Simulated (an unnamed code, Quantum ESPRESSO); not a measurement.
# 2H-WOS, 1 layer in a field-effect set-up, part 7 of 8

How rigid are the bands of 2H-WOS, 1 layer under field-effect doping?

Quantum ESPRESSO 7.5; plane-wave DFT, PBE, GBRV ultrasoft pseudopotentials; geometry by the unnamed code with PAW datasets.

So far. Step 19 (Bands along a path: charge -0.0807 e against a gate): Along this path the valence top lies at Γ and the conduction bottom at K.

## 21. Projections on atomic orbitals

Level of this step: projected DOS under the gate (Quantum ESPRESSO).

Projections on atomic orbitals tell which layers and orbitals hold the states near the zero of energy.

Input file pdos.in:

```
&projwfc
  prefix = 'g3'
  outdir = './out'
  filpdos = 'pdos'
  Emin = -2.671
  Emax = 3.329
  DeltaE = 0.04
  ngauss = 0
  degauss = 0.005
/
```

Launch:

```
> OMP_NUM_THREADS=1 mpirun -n 4 projwfc.x -in pdos.in > pdos.out
```

The log of the run:

```text
[banner, memory and clock lines left out]
Program PROJWFC v.7.5 starts

          URL

     ./out/g3.save/

     IMPORTANT: XC functional enforced from input :
     Exchange-correlation= PBE
                           (   1   4   3   4   0   0   0)
     Any further DFT definition will be discarded
     Please, verify this is what you really want

     Adding charged plate to compensate the charge of the system - add_gatefield
     see PRB 89, 245406 (2014), works only for 2D systems perpendicular to z
                                i.e. 3rd lattice vector is (0,0,c)

        prefactor of the potential in [Ha a.u.]:    -0.018142
               position of the gate within cell:     0.23179
         ion-gate + gate-gate contribution to the total energy:    -8.788011
                         gate-gate contribution:     0.011538

        Adding potential to prevent charge spilling into region of the gate
        Potential is linearly increased and decreased within the first/last eopreg of block_size
        block_size =  0.15986 in units of unit cell length
        block_height =  2.00000 in Ry

     negative rho (up, down):  6.839E-02 0.000E+00

     Adding external electric field

     Computed dipole along edir(3) :
        Dipole               -0.7763 Ry au,         -1.9731 Debye
        Dipole field         -0.0074 Ry au,

        Potential amp.        0.6911 Ry
        Total length         46.8123 bohr

     Gaussian broadening (read from input): ngauss,degauss=   0    0.005000

     Calling projwave ....
     one sub-group per band group will be used

     linear algebra parallelized on   4 procs

  Problem Sizes
  natomwfc =           21
  nx       =           11
  nbnd     =           19
  nkstot   =           19
  npwx     =         1430
  nkb      =           57

     Atomic states used for projection
     (read from pseudopotential files):

     state #   1: atom   1 (S  ), wfc  1 (l=0 m= 1)
     state #   2: atom   1 (S  ), wfc  2 (l=1 m= 1)
     state #   3: atom   1 (S  ), wfc  2 (l=1 m= 2)
     state #   4: atom   1 (S  ), wfc  2 (l=1 m= 3)
     state #   5: atom   2 (W  ), wfc  1 (l=0 m= 1)
     state #   6: atom   2 (W  ), wfc  2 (l=1 m= 1)
     state #   7: atom   2 (W  ), wfc  2 (l=1 m= 2)
     state #   8: atom   2 (W  ), wfc  2 (l=1 m= 3)
     state #   9: atom   2 (W  ), wfc  3 (l=2 m= 1)
     state #  10: atom   2 (W  ), wfc  3 (l=2 m= 2)
     state #  11: atom   2 (W  ), wfc  3 (l=2 m= 3)
     state #  12: atom   2 (W  ), wfc  3 (l=2 m= 4)
     state #  13: atom   2 (W  ), wfc  3 (l=2 m= 5)
     state #  14: atom   2 (W  ), wfc  4 (l=0 m= 1)
     state #  15: atom   2 (W  ), wfc  5 (l=1 m= 1)
     state #  16: atom   2 (W  ), wfc  5 (l=1 m= 2)
     state #  17: atom   2 (W  ), wfc  5 (l=1 m= 3)
     state #  18: atom   3 (O  ), wfc  1 (l=0 m= 1)
     state #  19: atom   3 (O  ), wfc  2 (l=1 m= 1)
     state #  20: atom   3 (O  ), wfc  2 (l=1 m= 2)
     state #  21: atom   3 (O  ), wfc  2 (l=1 m= 3)

[... projections of each state ...]
Lowdin Charges:

     Atom #   1: total charge =   5.7055, s =  1.5374,
     Atom #   1: total charge =   5.7055, p =  4.1682, pz=  1.5401, px=  1.3140, py=  1.3140,
     Atom #   1: total charge =   5.7055, d =  0.0000, dz2=  0.0000, dxz=  0.0000, dyz=  0.0000, dx2-y2=  0.0000, dxy=  0.0000,
     Atom #   2: total charge =  13.9218, s =  2.3528,
     Atom #   2: total charge =  13.9218, p =  7.0460, pz=  2.3293, px=  2.3584, py=  2.3584,
     Atom #   2: total charge =  13.9218, d =  4.5230, dz2=  1.0578, dxz=  0.7796, dyz=  0.7796, dx2-y2=  0.9529, dxy=  0.9529,
     Atom #   3: total charge =   6.3238, s =  1.6474,
     Atom #   3: total charge =   6.3238, p =  4.6764, pz=  1.6323, px=  1.5221, py=  1.5221,
     Atom #   3: total charge =   6.3238, d =  0.0000, dz2=  0.0000, dxz=  0.0000, dyz=  0.0000, dx2-y2=  0.0000, dxy=  0.0000,
     Spilling Parameter:   0.0050
```

Numbers from this step:

| Item | Value |
| --- | --- |
| spilling of the projection | 0.005 |

The density of states has structure finer than the step of the table below, so its rows give means over 0.2 eV, whole bins alone (the curve runs from -3 to 1.84 eV). Peaks (eV: height): -2.84: 4.49, 0.16: 5.33, 0.40: 3.87, 0.68: 4.7, 0.96: 3.19, 1.32: 6.82.

Gaussian width 0.005 Ry; cut where the computed bands begin to run out. Table of density of states by energy, zero at the Fermi level; means over each step:

| energy (eV) | density of states (states/eV a cell) |
| --- | --- |
| -2.8 | 3.08 |
| -2.6 | 1.70 |
| -2.4 | 0.229 |
| -2.2 | 0.444 |
| -2.0 | 0.379 |
| -1.8 | 0.384 |
| -1.6 | 0.101 |
| -1.4 | 1.3e-4 |
| -1.2 | 0 |
| -1.0 | 0 |
| -0.8 | 0 |
| -0.6 | 0 |
| -0.4 | 0 |
| -0.2 | 0.0237 |
| 0.0 | 0.964 |
| 0.2 | 3.81 |
| 0.4 | 3.05 |
| 0.6 | 2.67 |
| 0.8 | 2.95 |
| 1.0 | 2.67 |
| 1.2 | 3.86 |
| 1.4 | 3.87 |
| 1.6 | 1.56 |

Projected DOS an atom over height of the atomic layer and energy from the Fermi level. Columns are the atomic layers from the bottom up.

Values in states/eV, 22 rows by 3 columns, each cell a mean:
```
0.30 1.39 0.37
0.19 0.95 0.26
0.73 3.40 0.48
0.45 1.98 0.31
0.52 1.73 0.28
0.61 1.95 0.48
0.65 1.78 0.25
0.92 2.25 0.32
0.16 0.41 0.05
0.00 0.00 0.00
0.00 0.00 0.00
0.00 0.00 0.00
0.00 0.00 0.00
0.00 0.00 0.00
0.00 0.00 0.00
0.00 0.03 0.03
0.02 0.19 0.14
0.02 0.23 0.14
0.02 0.20 0.12
0.05 0.45 0.19
0.22 1.36 0.35
0.38 2.57 0.94
```
Columns: height of the atomic layer (Å) from 11.1 to 13.9 (not evenly spaced); rows upwards: energy from the Fermi level (eV) from -3 to 1.84.

The atomic orbitals miss 0.5 % of the occupied states; for empty states the projections can miss much more.

On so few k points the sharp peaks and dips of the DOS are largely sampling.

## 22. Ground state, with nosym = True and conv_thr = 1e-06

A sensitivity test on the input.

Input file g1.w0.in:

```
&control
  prefix = 'g1.w0'
  outdir = './out'
  pseudo_dir = './pseudo'
  calculation = 'scf'
  tprnfor = .true.
  tefield = .true.
  dipfield = .true.
  gate = .true.
/
&system
  ibrav = 0
  nat = 3
  ntyp = 3
  ecutwfc = 40
  ecutrho = 200
  occupations = 'smearing'
  smearing = 'fd'
  degauss = 0.004
  edir = 3
  emaxpos = 0.219794
  eopreg = 0.01
  eamp = 0.0
  zgate = 0.231794
  block = .true.
  block_1 = 0.151865
  block_2 = 0.311723
  block_height = 2.0
  tot_charge = -0.0323
  nbnd = 19
  nosym = .true.
/
&electrons
  conv_thr = 1e-06
  mixing_beta = 0.4
  electron_maxstep = 120
  mixing_mode = 'local-TF'
/
ATOMIC_SPECIES
  S   32.0600  s_pbe_v1.4.uspp.F.UPF
  W   183.8400  w_pbe_v1.2.uspp.F.UPF
  O   15.9990  o_pbe_v1.2.uspp.F.UPF
CELL_PARAMETERS angstrom
  3.00619762851714 -0.00000000000000 -0.00000000000000
  -1.50309881425857 2.60344351509238 -0.00000000000000
  -0.00000000000000 -0.00000000000000 25.02220385800000
ATOMIC_POSITIONS crystal
  S   0.333333333333 0.666666666667 0.444933858339
  W   -0.000000000000 -0.000000000000 0.510260099771
  O   0.333333333333 0.666666666667 0.556837826090
K_POINTS automatic
  12 12 1 0 0 0
```

Launch:

```
> OMP_NUM_THREADS=1 mpirun -n 4 pw.x -nk 4 -in g1.w0.in > g1.w0.out
```

The log of the run:

```text
[banner, memory and clock lines left out]
Program PWSCF v.7.5 starts
[citation notice left out]

[...]
bravais-lattice index     =            0
     lattice parameter (alat)  =       5.6809  a.u.
     unit-cell volume          =    1321.5629 (a.u.)^3
     number of atoms/cell      =            3
     number of atomic types    =            3
     number of electrons       =        26.03
     number of Kohn-Sham states=           19
     kinetic-energy cutoff     =      40.0000  Ry
     charge density cutoff     =     200.0000  Ry
     scf convergence threshold =      1.0E-06
     mixing beta               =       0.4000
     number of iterations used =            8  local-TF  mixing
     Exchange-correlation= SLA  PW   PBE  PBE
                           (   1   4   3   4   0   0   0)

[...]
PseudoPot. # 1 for S  read from file:
     ./pseudo/s_pbe_v1.4.uspp.F.UPF
     Pseudo is Ultrasoft + core correction, Zval =  6.0
     Generated by new atomic code, or converted to UPF format
     Using radial grid of  907 points,  6 beta functions with:
                l(1) =   0
                l(2) =   0
                l(3) =   1
                l(4) =   1
                l(5) =   2
                l(6) =   2
     Q(r) pseudized with  8 coefficients,  rinner =    1.300   1.300   1.300
                                                       1.300   1.300

     PseudoPot. # 2 for W  read from file:
     ./pseudo/w_pbe_v1.2.uspp.F.UPF
     Pseudo is Ultrasoft + core correction, Zval = 14.0
     Generated by new atomic code, or converted to UPF format
     Using radial grid of  923 points,  8 beta functions with:
                l(1) =   0
                l(2) =   0
                l(3) =   0
                l(4) =   1
                l(5) =   1
                l(6) =   2
                l(7) =   2
                l(8) =   3
     Q(r) pseudized with  6 coefficients,  rinner =    1.350   1.350   1.350
                                                       1.350   1.350   1.350
                                                       1.350

     PseudoPot. # 3 for O  read from file:
     ./pseudo/o_pbe_v1.2.uspp.F.UPF
     Pseudo is Ultrasoft + core correction, Zval =  6.0
     Generated by new atomic code, or converted to UPF format
     Using radial grid of  737 points,  5 beta functions with:
                l(1) =   0
                l(2) =   0
                l(3) =   1
                l(4) =   1
                l(5) =   2
     Q(r) pseudized with  8 coefficients,  rinner =    0.900   0.900   0.900
                                                       0.900   0.900

     atomic species   valence    mass     pseudopotential
     S                 6.00    32.06000     S ( 1.00)
     W                14.00   183.84000     W ( 1.00)
     O                 6.00    15.99900     O ( 1.00)

     No symmetry found

[...]
number of k points=    74  Fermi-Dirac smearing, width (Ry)=  0.0040
[...]
Dense  grid:    63015 G-vectors     FFT dimensions: (  25,  25, 216)

     Smooth grid:    45359 G-vectors     FFT dimensions: (  24,  24, 192)

     Adding charged plate to compensate the charge of the system - add_gatefield
     see PRB 89, 245406 (2014), works only for 2D systems perpendicular to z
                                i.e. 3rd lattice vector is (0,0,c)

        prefactor of the potential in [Ha a.u.]:    -0.007261
               position of the gate within cell:     0.23179
         ion-gate + gate-gate contribution to the total energy:    -3.522922
                         gate-gate contribution:     0.001848

        Adding potential to prevent charge spilling into region of the gate
        Potential is linearly increased and decreased within the first/last eopreg of block_size
        block_size =  0.15986 in units of unit cell length
        block_height =  2.00000 in Ry

     Initial potential from superposition of free atoms

     starting charge      25.8996, renormalised to      26.0323

     negative rho (up, down):  6.552E-02 0.000E+00

     Adding external electric field

     Computed dipole along edir(3) :
        Dipole               -0.3982 Ry au,         -1.0120 Debye
        Dipole field         -0.0038 Ry au,

        Potential amp.        0.3545 Ry
        Total length         46.8123 bohr

     Starting wfcs are   21 randomized atomic wfcs

     Self-consistent Calculation

     iteration #  1     ecut=    40.00 Ry     beta= 0.40
     Davidson diagonalization with overlap
     ethr =  1.00E-02,  avg # of iterations =  5.1

     negative rho (up, down):  6.433E-02 0.000E+00

     Adding external electric field

     Computed dipole along edir(3) :
        Dipole               -0.4076 Ry au,         -1.0359 Debye
        Dipole field         -0.0039 Ry au,

        Potential amp.        0.3628 Ry
        Total length         46.8123 bohr

     total energy              =    -218.62671495 Ry
     estimated scf accuracy    <       0.48166623 Ry

     iteration #  2     ecut=    40.00 Ry     beta= 0.40
[...]
negative rho (up, down):  6.454E-02 0.000E+00

[...]
Dipole               -0.4211 Ry au,         -1.0704 Debye
[...]
total energy              =    -218.62984098 Ry
     estimated scf accuracy    <       0.09971378 Ry

     iteration #  3     ecut=    40.00 Ry     beta= 0.40
[...]
negative rho (up, down):  6.664E-02 0.000E+00

[...]
Dipole               -0.4365 Ry au,         -1.1096 Debye
[...]
total energy              =    -218.64426149 Ry
     estimated scf accuracy    <       0.01308888 Ry

     iteration #  4     ecut=    40.00 Ry     beta= 0.40
[...]
negative rho (up, down):  6.770E-02 0.000E+00

[...]
Dipole               -0.4521 Ry au,         -1.1490 Debye
[...]
total energy              =    -218.64514812 Ry
     estimated scf accuracy    <       0.00299645 Ry

     iteration #  5     ecut=    40.00 Ry     beta= 0.40
[...]
negative rho (up, down):  6.767E-02 0.000E+00

[...]
Dipole               -0.4584 Ry au,         -1.1652 Debye
[...]
total energy              =    -218.64588118 Ry
     estimated scf accuracy    <       0.00064807 Ry

     iteration #  6     ecut=    40.00 Ry     beta= 0.40
[...]
negative rho (up, down):  6.776E-02 0.000E+00

[...]
Dipole               -0.4617 Ry au,         -1.1736 Debye
[...]
total energy              =    -218.64590465 Ry
     estimated scf accuracy    <       0.00048133 Ry

[...]
iteration # 12     ecut=    40.00 Ry     beta= 0.40
[...]
negative rho (up, down):  6.839E-02 0.000E+00

[...]
Dipole               -0.4010 Ry au,         -1.0193 Debye
[...]
total energy              =    -218.64582404 Ry
     estimated scf accuracy    <       0.00001812 Ry

     iteration # 13     ecut=    40.00 Ry     beta= 0.40
[...]
negative rho (up, down):  6.833E-02 0.000E+00

[...]
Dipole               -0.4013 Ry au,         -1.0201 Debye
[...]
total energy              =    -218.64582483 Ry
     estimated scf accuracy    <       0.00000811 Ry

     iteration # 14     ecut=    40.00 Ry     beta= 0.40
[...]
negative rho (up, down):  6.836E-02 0.000E+00

[...]
Dipole               -0.3999 Ry au,         -1.0165 Debye
[...]
total energy              =    -218.64582552 Ry
     estimated scf accuracy    <       0.00000135 Ry

     iteration # 15     ecut=    40.00 Ry     beta= 0.40
[...]
negative rho (up, down):  6.839E-02 0.000E+00

[...]
Dipole               -0.3998 Ry au,         -1.0161 Debye
[...]
End of self-consistent calculation

          k = 0.0000 0.0000 0.0000 (  5651 PWs)   bands (ev):

   -76.6177 -40.9101 -40.5658 -40.5658 -21.1446 -16.8380  -9.1213  -6.8656
    -6.8656  -5.2722  -3.9321  -3.9321  -1.7048   0.6483   0.6483   1.1369
     1.1369   2.0435   3.5268

          k = 0.0000 0.0962 0.0000 (  5638 PWs)   bands (ev):

   -76.6152 -40.9021 -40.6082 -40.5750 -21.0929 -16.7609  -8.9835  -7.0634
    -6.7996  -5.2552  -4.1882  -4.0430  -1.8289   0.5226   0.6471   0.9472
     1.2902   2.4745   3.7580

[...]
the Fermi energy is    -0.0997 ev

!    total energy              =    -218.64582520 Ry
     estimated scf accuracy    <       0.00000076 Ry
     smearing contrib. (-TS)   =      -0.00034029 Ry
     internal energy E=F+TS    =    -218.64548491 Ry

     The total energy is F=E-TS. E is the sum of the following terms:
     one-electron contribution =   -1772.30695565 Ry
     hartree contribution      =     885.97487868 Ry
     xc contribution           =     -57.01080755 Ry
     ewald contribution        =     728.21880166 Ry
     electric field correction =       0.00151961 Ry
     gate field correction     =      -3.52292166 Ry

     convergence has been achieved in  15 iterations

     negative rho (up, down):  6.839E-02 0.000E+00

     Forces acting on atoms (cartesian axes, Ry/au):

     atom    1 type  1   force =    -0.00000057   -0.00000040   -0.00128086
     atom    2 type  2   force =     0.00000066    0.00000105   -0.00172445
     atom    3 type  3   force =    -0.00000009   -0.00000065    0.00300530

     Total force =     0.003694     Total SCF correction =     0.001836
     SCF correction compared to forces is large: reduce conv_thr to get better values

[...]
```

The Fermi energy comes to -0.100 eV against -0.095 eV, on pw.x's own zeros, which move with the slab's dipole; no bands were compared.

[end of part 7 of 8]

[Logs are printed without paths, hosts, clocks, repeated set-up lines and the standing remarks that a program may print on its own settings, such as how far it seeks lower states.]

[Hosts, paths, dates, database ids (printed as entryN), source tags and the programs' standing remarks are cut or masked in the printed files.]

[Maps of the electrostatic potential energy from the unnamed code leave out the sawtooth potential of an applied field or a dipole correction, so their vacuum need not be flat; planar profiles and work functions include it.]
